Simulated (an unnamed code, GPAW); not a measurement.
# A Rh chain with a Se atom bridging one bond: relaxation, then transmission at several levels, part 3 of 3

Wanted: T(E) of a Rh chain with a Se atom bridging one bond at a relaxed geometry in two programs, beside the unrelaxed structure.

GPAW 26.7.0 and the unnamed code; unnamed-code plane waves; relaxation of the junction with the lead ends held; PAW set soft_1 (the session's first sound run).

So far, transmission at the Fermi level (one spin): step 3 (plane-wave reference (PBE)) 1.57; step 5 (GPAW, szp: basis = "szp(dzp)", PBE, GPAW) 1.66; step 6 (GPAW, sz: basis = "sz(dzp)", PBE, GPAW) 1.67; step 7 (RPBE in the dzp basis: xc = "RPBE") 1.62; step 8 (the structure as built: geometry = "as built", PBE, GPAW) 2.41.

## 10. Comparison (continued)

Transmission, zone mean, sum over the listed spins against energy, zero at the Fermi level:

```
energy (eV)  pw-pbe     dzp     szp      sz  dzp-RPBE  asbuilt
     -2.000    1.19    1.16    1.15    1.22      1.15     1.46
     -1.900    1.33    1.32    1.32    1.36      1.31     1.44
     -1.800    1.39    1.40    1.41    1.43      1.40     1.43
     -1.775    1.39    1.41    1.42    1.44      1.40     1.44
     -1.700    1.37    1.41    1.43    1.44      1.40     1.51
     -1.600    1.31    1.37    1.40    1.41      1.36     1.72
     -1.500    1.25    1.30    1.34    1.35      1.29     1.99
     -1.400    1.23    1.24    1.29    1.29      1.24     2.24
     -1.300    1.33    1.23    1.27    1.26      1.23     2.41
     -1.200    2.13    1.30    1.32    1.28      1.29     2.13
     -1.175    2.15    1.32    1.33    1.30      1.32     1.86
     -1.100    1.82    2.23    2.13    2.01      2.24     2.83
     -1.075    1.70    2.16    2.22    2.05      2.18     2.86
     -1.000    1.58    1.66    1.76    1.87      1.68     3.19
     -0.900    1.52    1.58    1.51    1.66      2.08     3.87
     -0.800    1.54    1.58    1.56    1.64      1.58     3.97
     -0.700    1.45    1.49    1.46    1.51      1.49     3.97
     -0.600    1.43    1.45    1.41    1.46      1.45     3.94
     -0.500    1.46    1.47    1.42    1.47      1.47     3.94
     -0.400    1.55    1.52    1.48    1.52      1.53     3.86
     -0.300    1.76    1.65    1.62    1.62      1.68     3.79
     -0.200    1.89    1.85    1.84    1.83      1.87     3.67
     -0.100    1.95    1.92    1.93    1.93      1.92     3.40
     -0.075    1.87    1.93    1.94    1.94      1.93     3.30
     -0.050    1.78    1.93    1.94    1.96      1.92     3.05
      0.000    1.57    1.65    1.66    1.67      1.62     2.41
      0.100    1.40    1.36    1.36    1.36      1.35     1.84
      0.200    1.57    1.53    1.54    1.54      1.54     1.90
      0.275    1.78    1.74    1.72    1.73      1.74     2.01
      0.300    1.78    1.72    1.68    1.70      1.71     2.04
      0.400    1.42    1.35    1.30    1.32      1.34     2.10
      0.500    1.15    1.12    1.08    1.09      1.11     2.12
      0.600    1.03    1.00   0.973   0.978     0.997     2.11
      0.700   0.958   0.936   0.906   0.911     0.931     2.06
      0.800   0.908   0.882   0.846   0.851     0.879     1.96
      0.900   0.851   0.768   0.704   0.718     0.769     1.76
      1.000   0.719   0.737   0.702   0.723     0.739     1.44
      1.100   0.713   0.767   0.685   0.708     0.754    0.958
      1.200   0.707   0.572   0.499   0.518     0.574    0.774
      1.300   0.513   0.412   0.351   0.362     0.421    0.550
      1.400   0.368   0.283   0.240   0.247     0.300    0.354
      1.500   0.260   0.200   0.162   0.166     0.211    0.224
      1.600   0.183   0.139   0.109   0.112     0.148    0.146
      1.700   0.130  0.0974  0.0733  0.0769     0.105    0.107
      1.800  0.0948  0.0698  0.0497  0.0540    0.0766   0.0950
      1.900  0.0712  0.0518  0.0343  0.0393    0.0577    0.103
      2.000  0.0563  0.0408  0.0245  0.0302    0.0461    0.134
```

## 11. Other settings

One more run, with changed settings.

This step: GPAW LCAO, PAW setups; Landauer transmission from Green's functions with principal layers (ASE), zero bias (GPAW 26.7.0).

Input file run.py:

```python
import json
import numpy as np
from ase import Atoms
from ase.transport.calculators import TransportCalculator
from gpaw import GPAW, FermiDirac
from gpaw.lcao.tools import get_lcao_hamiltonian
from scipy.linalg import eigh

# The junction with lead layers at both ends, along the third cell vector
device = Atoms(
    ['Rh', 'Rh', 'Rh', 'Rh', 'Rh', 'Rh', 'Rh', 'Rh', 'Se', 'Rh', 'Rh', 'Rh', 'Rh', 'Rh', 'Rh', 'Rh', 'Rh'],
    positions=[
        [4.50000, 4.50000, 1.15000],
        [4.50000, 4.50000, 3.45000],
        [4.50000, 4.50000, 5.75000],
        [4.50000, 4.50000, 8.05000],
        [4.50000, 4.50000, 10.35000],
        [4.50000, 4.50000, 12.65000],
        [5.03476, 4.09551, 14.81873],
        [4.41560, 4.83795, 16.97342],
        [6.07654, 4.61998, 18.50225],
        [4.46740, 4.15791, 20.03196],
        [4.96573, 4.99384, 22.18349],
        [4.50000, 4.50000, 24.35000],
        [4.50000, 4.50000, 26.65000],
        [4.50000, 4.50000, 28.95000],
        [4.50000, 4.50000, 31.25000],
        [4.50000, 4.50000, 33.55000],
        [4.50000, 4.50000, 35.85000]],
    cell=[[9.0, 0.0, 0.0], [0.0, 9.0, 0.0], [0.0, 0.0, 37.0]],
    pbc=True)

# One principal layer of the lead: the first 2 atoms of the device
lead = Atoms(
    ['Rh', 'Rh'],
    positions=[
        [4.50000, 4.50000, 1.15000],
        [4.50000, 4.50000, 3.45000]],
    cell=[[9.0, 0.0, 0.0], [0.0, 9.0, 0.0], [0.0, 0.0, 4.6]],
    pbc=True)

settings = dict(mode='lcao', basis='dzp', xc='PBE', h=0.2,
                occupations=FermiDirac(0.1), maxiter=100,
                mixer=dict(beta=0.1, nmaxold=8, weight=100.0),
                convergence=dict(density=0.0001))
energies = np.arange(-2, 2 + 1e-9, 0.025)
eta = 0.0001
n1, n2 = 1, 1
# k and -k transmit alike, so half of the mesh across the current serves
mesh = [(i, j) for i in range(n1) for j in range(n2) if (i, j) <= (-i % n1, -j % n2)]
weights = np.array([1 if (i, j) == (-i % n1, -j % n2) else 2 for i, j in mesh]) / (n1 * n2)

# [... helper functions left out ...]
fermi_lead = ground_state(lead, (1, 1, 10), 'lead.txt')
fermi_device = ground_state(device, (1, 1, 2), 'device.txt')
# [... loop over the mesh left out, but for ...]
        # Shift the lead onto the potential of the device's first layer
        shift = ((H[:, 0, 0] - H0[:, 0, 0]) / S0[0, 0]).real.mean()
# [...]
kT = 8.617333e-5 * 300
bias = [0.1, 0.2, 0.5, 1.0, 1.5, 2.0]
# [... integrals and printing left out ...]
```

Command:

```bash
$ OMP_NUM_THREADS=1 OPENBLAS_NUM_THREADS=1 python run.py
```

The run finished. A setting was moved off its sound value on purpose, so it serves as a test and not as the result.

The fault put into the input: a principal layer shorter than the orbitals' reach (n_lead = 2 and period = 4.6).

Side by side:

```
                                           quantity   this run  sound run  difference
                                   conductance (G₀)     1.5860     1.6590     -0.0731
largest coupling past the next principal layer (eV)    0.29094   2.072e-4       0.291
   largest misfit of the first principal layer (eV)   0.027224   0.079147     -0.0519
                    shift that aligns the lead (eV)  -1.796e-4   6.870e-4     -8.7e-4
               basis functions of a principal layer         54        135         -81
         transmission at the Fermi level (one spin)     1.6021     1.6478     -0.0457
```

One result that differs is the largest misfit of the first principal layer, 0.0272 eV against 0.0791 eV.

## 12. Outcome

* conductance: 1.66 G₀
* transmission at the Fermi level, mean of the spins: 1.65

What this shows: In the dzp basis the junction conducts 1.66 G₀ at 300 K, with T = 1.65 a spin at the Fermi level; the sz basis reaches that conductance within 10 %. Relaxation moved atoms by up to 0.69 Å and took the conductance from 2.48 to 1.66 G₀, as a ratio a larger change than the step from dzp to the minimal basis. Plane waves (PBE) give T = 1.57 there. At the Fermi level the three most open eigenchannels pass 0.99, 0.59 and 0.066. Measured against the first run (pw-pbe), the nearest curve is that of dzp (r.m.s. 0.16) and the farthest that of asbuilt (1.2). Wall time: 128 s (pw-pbe), on a shared host; the plane-wave run used 4 threads. The leads kept an estimated spacing and the cell its length, so the junction may be under some tension or compression. The run had no spin polarisation, so a magnetic state, which chains and small molecules with open shells often have, wasn't tested. An evenly spaced straight chain is an idealisation: free chains tend to dimerise, zigzag or, where a band edge lies near the Fermi level, turn magnetic. The currents use the zero-bias T(E) throughout, which holds only while the bias is small against the distance to the nearest feature. The thermopower isn't quoted: it samples T(E) farther from the Fermi level than the conductance does, and the energy grid wasn't tested for it.

[Logs are printed without paths, hosts, clocks, repeated set-up lines and the standing remarks that a program may print on its own settings, such as how far it seeks lower states.]

[Hosts, paths, dates, database ids (printed as entryN), source tags and the programs' standing remarks are cut or masked in the printed files.]
